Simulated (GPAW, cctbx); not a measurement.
## How far are the atoms of (GaAs)1(GaP)1 from free atoms?

Aim: compute the bonding part of the density of (GaAs)1(GaP)1, find which reflections carry it, and see how it biases an ordinary refinement.

The cell is a (GaAs)1(GaP)1 superlattice along [001] of the zinc-blende type, started at the mean lattice constant and relaxed freely, with no substrate. All numbers below are calculated.

## Step 1: Relax the structure

The density hangs on the geometry, so cell and atoms are relaxed first, with the symmetry held. The cutoff is set higher than for the density because stress converges slowly with plane waves.

Settings: GPAW 26.7.0, PBE, 570 eV, 6×6×4 k-points (along the axes of the calculation cell), Fermi–Dirac width 0.05 eV, BFGS to 0.03 eV/Å.

```text
cell
1.0
     3.981011178    0.000000000    0.000000000
     0.000000000    3.981011178    0.000000000
     0.000000000    0.000000000    5.630000000
Ga As P
2 1 1
Direct
0.500000000 0.000000000 0.750000000
0.000000000 0.500000000 0.250000000
0.000000000 0.000000000 0.000000000
0.500000000 0.500000000 0.500000000
```

```console
$ OMP_NUM_THREADS=1 mpirun -n 4 gpaw python run.py > gpaw.log
```

```text
BFGS:    0      -17.253992        0.705541
BFGS:    1      -17.267550        0.554749
BFGS:    2      -17.290430        0.051567
BFGS:    3      -17.290536        0.044803
BFGS:    4      -17.290851        0.022554
cell  3.9974 3.9974 5.6485  90.00 90.00 90.00
volume 90.259 A^3, largest force 0.022 eV/A, largest stress 0.10 GPa
```

After 4 steps the volume has changed by +1.2 % and the energy by -0.037 eV; the largest stress left is 0.10 GPa. It took 29 s on 4 cores of Arm Neoverse V1 (shared host), peak memory 0.93 GiB.

Relaxed structure: P-4m2 (no. 115), a = 3.9974 Å, b = 3.9974 Å, c = 5.6485 Å, α = 90.00°, β = 90.00°, γ = 90.00°.

```
atom  mult.    x    y       z
 As1      1    0    0       0
 Ga1      2  1/2    0  0.7413
  P1      1  1/2  1/2     1/2
```

## Step 2: Density and charge transfer

X-rays see the whole electron density, so the PAW density is rebuilt with its core regions. Subtracting spherical free atoms from the same code cancels the cores and leaves the deformation density Δρ, the part due to bonding.

Settings: PBE, 450 eV, 6×6×5 k-points (along the axes of the calculation cell), Fermi–Dirac width 0.05 eV; primitive cell of 4 atoms.

```console
$ OMP_NUM_THREADS=1 mpirun -n 4 gpaw python run.py > gpaw.log
```

```text
|iter:   1|       0s |  -17.546501 | -0.46 |       |
|iter:   2|       1s |  -17.497540 | -2.33 | -0.86 |
|iter:   3|       1s |  -17.289394 | -1.91 | -0.90 |
...
|iter:   6|       2s |  -17.290419c| -5.32 | -2.80 |
|iter:   7|       2s |  -17.290421c| -6.00 | -3.22 |
|iter:   8|       3s |  -17.290421c| -7.64c| -4.09c|
```

```text
grid (40, 40, 56)  electrons 110.000  moved by bonding 0.949 e
deformation density beyond 0.5 A of the nuclei: max 0.147, min -0.078 e/A^3
atom        x       y       z   Voronoi charge  moment
As1    0.0000  0.0000  0.0000     -0.148       0.00
Ga2    0.5000  0.0000  0.7413      0.167       0.00
Ga3    0.0000  0.5000  0.2587      0.167       0.00
P 4    0.5000  0.5000  0.5000     -0.186       0.00
mean inner potential of superposed free atoms 14.349 V
total magnetic moment 0.000 muB
```

Deformation density in a plane through the shortest contact of the Ga atom at the origin, in 0.01 e/Å³ (clipped at ±99); x from -1.6 to 4.0 Å, y from 2.4 down to -2.4 Å:

```text
  9   .   .   .  -5  -2  -1  -1  -1  -1  -1  -1  -1  -1  -1  -1
  8   .   .  -3  -3  -1  -1  -1  -1  -1  -1  -1  -1  -1  -1  -1
  3   0   6  10   7   2  -1  -1  -1  -1  -1  -1  -1  -1  -1  -1
  1   4  11  14   9   2  -1  -1  -1  -1  -2   0   1   0  -1  -1
  0   2   5   4  -1  -4  -3   1   2  -1  -5  -2   1   1   0  -1
 -1  -2  -3  -5   .  -3  -4   5  10   3  -6   .  -3  -2  -1  -1
 -2  -3  -5  -2   .   .  -5   8  15   8   .   .  -7  -5  -2  -1
 -2  -2  -4  -5   .  -2  -4   5  10   4  -3   .   1   1   0  -1
 -1  -1  -1  -3  -5  -5  -3   1   3   2   3  10  13   8   2  -1
 -1  -1   0  -1  -2  -3  -2  -1   0   1   5  10  11   5   0  -1
 -1  -1  -1  -1  -1  -2  -2  -1  -1   0   1   2  -2  -5  -6  -2
 -1  -1  -1  -1  -1  -1  -1  -1  -2  -2  -3  -5  -2   .   .  -3
 -1  -1  -1  -1  -1  -1  -1  -1  -2  -2  -3  -5   .   .   .  -3
```

Atoms in or within 0.15 Å of the plane: Ga (3.3, -2.2), Ga (0.0, 0.0), P (2.4, 0.0), P (-0.9, 2.2) Å. Dots mark points within about 0.45 Å of a nucleus; large values next to them are atomic features.

P gains most (-0.19 e) and Ga loses most (+0.17 e), as electronegativity suggests. Such charges fall far short of formal ones, since overlapping free atoms already put density on their neighbours. Along the shortest contact from the Ga atom at the map's origin, Ga–P at 2.42 Å, Δρ is +0.13 e/Å³ at the midpoint and highest, +0.15, 1.39 Å from Ga (points within 0.5 Å of a nucleus left out): a bond charge, the mark of covalency, pulled towards P. At the midpoints of other shortest contacts it is +0.12 (As–Ga, 2.48 Å) e/Å³. Point values carry grid noise of about 0.01 e/Å³. The run needed 8 iterations, 6.6 s.

## Step 3: Structure factors

The Fourier components of Δρ, added to those of the free atoms, give the static X-ray structure factors; the Mott–Bethe relation turns them into the Fourier components V of the potential that fast electrons feel.

```text
static structure factors of the conventional cell: F in electrons, V (Mott-Bethe) in volts
   h  k  l      d  |F| table  |F| free   |F| DFT   change   |V| free  |V| DFT  change %
   0  0  1  5.6485    14.293    14.279    14.288    0.009     0.534    0.520     -2.6
   1  0  0  3.9974    17.026    17.018    16.995   -0.023     0.797    0.816      2.4
   1  0  1  3.2630    66.385    66.444    66.726    0.282     6.470    6.304     -2.6
   1  1  0  2.8266    13.481    13.442    13.231   -0.210     0.227    0.312     37.7
   0  0  2  2.8243    13.172    13.132    12.926   -0.206     0.201    0.285     41.4
   1  1  1  2.5278    18.669    18.660    18.623   -0.037     0.886    0.898      1.4
   1  0  2  2.3066    16.504    16.485    16.447   -0.038     0.758    0.769      1.4
   2  0  0  1.9987    80.088    79.902    79.703   -0.199     6.106    6.146      0.7
   1  1  2  1.9979    79.798    79.613    79.423   -0.190     6.084    6.123      0.6
   2  0  1  1.8842    12.304    12.268    12.276    0.008     0.422    0.420     -0.4
   0  0  3  1.8828    22.187    22.107    22.085   -0.023     1.085    1.089      0.4
   2  1  0  1.7877    14.521    14.468    14.471    0.003     0.573    0.573     -0.1
   2  1  1  1.7044    53.684    53.481    53.227   -0.254     3.676    3.714      1.0
   1  0  3  1.7033    53.251    53.051    52.801   -0.250     3.649    3.686      1.0
```

The largest X-ray change is +0.28 e on 101, 0.4 % of |F|. For electrons V goes as (Z − F)/g², so a change of F counts against Z − F, which is small at low angle and wherever the atoms' terms cancel: |V| of 002 moves by +41.4 % (0.20 to 0.28 V) against -1.6 % in |F|. The last three rows still change by up to 0.25 e; the table stops while the angles are still low. The tabulated Hartree–Fock atoms differ from the free DFT atoms by up to 0.20 e, so the choice of reference atom matters too.

## Step 4: Which functional?

The same geometry is run with other functionals, to see whether the bonding signal is larger than the spread between approximations. Free atoms are LDA for LDA and PBE otherwise; meta-GGAs and hybrids keep PBE cores. Any other changed setting is in the row's label.

| run | ΔF 101 (e) | ΔF 110 (e) | ΔF 002 (e) | q(P) (e) | moved (e) | time |
| --- | --- | --- | --- | --- | --- | --- |
| PBE | +0.282 | -0.210 | -0.206 | -0.186 | 0.949 | 6.6 s |
| LDA | +0.260 | -0.191 | -0.188 | -0.166 | 0.901 | 5.7 s |
| r2SCAN | +0.285 | -0.218 | -0.213 | -0.191 | 1.016 | 11 s |

At the base's settings ΔF(101) spans +0.260 to +0.285 e, a spread of 9 % of the PBE value; over the three listed reflections the spread is at most 13 %, so sign and size hold across the functionals. Times are from shared hosts.

## Step 5: What a spherical-atom refinement makes of it

Routine crystallography fits spherical atoms. To see the bias, intensities are simulated from tabulated atoms plus the DFT change ΔF, so that bonding alone can misfit (4152 reflections of the full sphere, merged to the counts below, to 0.45 Å, 1.5 % proportional noise plus counting noise, assumed isotropic U as listed, Δρ smeared by the mean U) and refined with cctbx over different ranges.

```
                    range  data      R1  GooF  U As1 (true 0.0072)  U Ga1 (true 0.0074)  U P1 (true 0.0094)  largest shift (Å)  Δρ max, min (e/Å³)
                 all data   612  0.0056  0.94               0.0072               0.0074              0.0094             0.0001         0.18, -0.31
 low resolution, d > 0.84   110  0.0040  0.94               0.0071               0.0073              0.0093             0.0001         0.10, -0.12
     high order, d < 0.75   465  0.0069  0.95               0.0072               0.0074              0.0095             0.0000         0.17, -0.24
occupancies free, d > 0.7   175  0.0040  0.92               0.0071               0.0073              0.0091             0.0001         0.10, -0.19
```

With all data GooF is 0.94, so at this noise the bonding hardly shows; the top residual peak, near noise level, lies 1.16 Å from As and 1.34 Å from Ga, between them. No U is off by more than 3 s.u. at low resolution. With As1 held at 1 and the scale free, the other occupancies refine to Ga1 0.999(0.001) and P1 0.996(0.002), within three s.u. of full.

## Step 6: Answer

Bonding moves 0.95 e in the primitive cell of (GaAs)1(GaP)1 and changes the structure factors of the conventional cell in the table above by at most 0.28 e (101, 0.4 %), and among reflections above 2 % of the strongest by up to 1.6 % (002). The shortest bond, Ga–P, has Δρ = +0.13 e/Å³ at its midpoint, a covalent bond charge. At the base's settings ΔF(101) spans +0.260 to +0.285 e, a spread of 9 % of the PBE value; over the three listed reflections the spread is at most 13 %, so sign and size hold across the functionals. With all data GooF is 0.94, so at this noise the bonding hardly shows. Limits: static density, frozen cores, no spin–orbit coupling.

[Outputs are excerpts: Python notices, other lines and further rows are left out; steps that failed or that the build refused (PBEsol, TPSS) are not shown.]

[Logs are printed without paths, hosts, clocks, repeated set-up lines and the standing remarks that a program may print on its own settings, such as how far it seeks lower states.]
